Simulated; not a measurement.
```
Simulated STM of Cr monolayer on Mg(0001), started ferromagnetic
1.0
     6.42000    0.00000    0.00000
     1.60500    2.77994    0.00000
     0.00000    0.00000   27.40390
Mg Cr
8 2
Direct
  0.00000 0.00000 0.31017
  0.50000 0.00000 0.31017
  0.33333 0.66667 0.40529
  0.83333 0.66667 0.40529
  0.00000 0.00000 0.50151
  0.50000 0.00000 0.50151
  0.33333 0.66667 0.59734
  0.83333 0.66667 0.59734
  0.00000 0.00000 0.68082
  0.50000 0.00000 0.68082
# method: plane-wave DFT, PBE, built-in PAW; Tersoff-Hamann images (and 1 further level or step)
# program: unnamed code
# settings of one run: cutoff 420 eV, 12×24×1 k-mesh, Fermi-Dirac occupations, smearing width 0.05 eV, collinear spin, surface Cr monolayer on Mg(0001), started ferromagnetic, biases (-0.1, -0.5, -1, 0.1, 0.5, 1) V, heights (3.5) Å, starting moments 0 0 0 0 0 0 0 0 3 3 μB
# cost: 4 runs, 20 min in all on 4 threads of Arm Neoverse N1, shared host (the runs of this entry)
# notes: In doubt: warnings of the run leave room for a lower electronic state, so energies may not be the lowest and differences between runs may mislead. The run is spin-polarised, with a total moment of 9.02 μB a cell (absolute 9.27). The program’s warnings: other magnetic order and xc potential rough in thin density. Windows of 0.1 eV or less hold few states of the mesh, so their images are sensitive to sampling. The in-plane cell was held at the value typed in, not relaxed. The program flags that a lower electronic or magnetic state may exist in some of these runs, so differences between them are in doubt.
# work function: 3.83 eV
# filled states, sample bias -0.1 V, setpoint the mean density at 3.5 Å: corrugation 0.032 Å, highest over Cr
# filled states, sample bias -0.5 V, setpoint the mean density at 3.5 Å: corrugation 0.040 Å, highest over Cr
# filled states, sample bias -1 V, setpoint the mean density at 3.5 Å: corrugation 0.039 Å, highest over Cr
# empty states, sample bias +0.1 V, setpoint the mean density at 3.5 Å: corrugation 0.041 Å, highest over Cr
# empty states, sample bias +0.5 V, setpoint the mean density at 3.5 Å: corrugation 0.037 Å, highest over Cr
# empty states, sample bias +1 V, setpoint the mean density at 3.5 Å: corrugation 0.026 Å, highest over Cr
```

[Logs are printed without paths, hosts, clocks, repeated set-up lines and the standing remarks that a program may print on its own settings, such as how far it seeks lower states.]

[Hosts, paths, dates, database ids (printed as entryN), source tags and the programs' standing remarks are cut or masked in the printed files.]
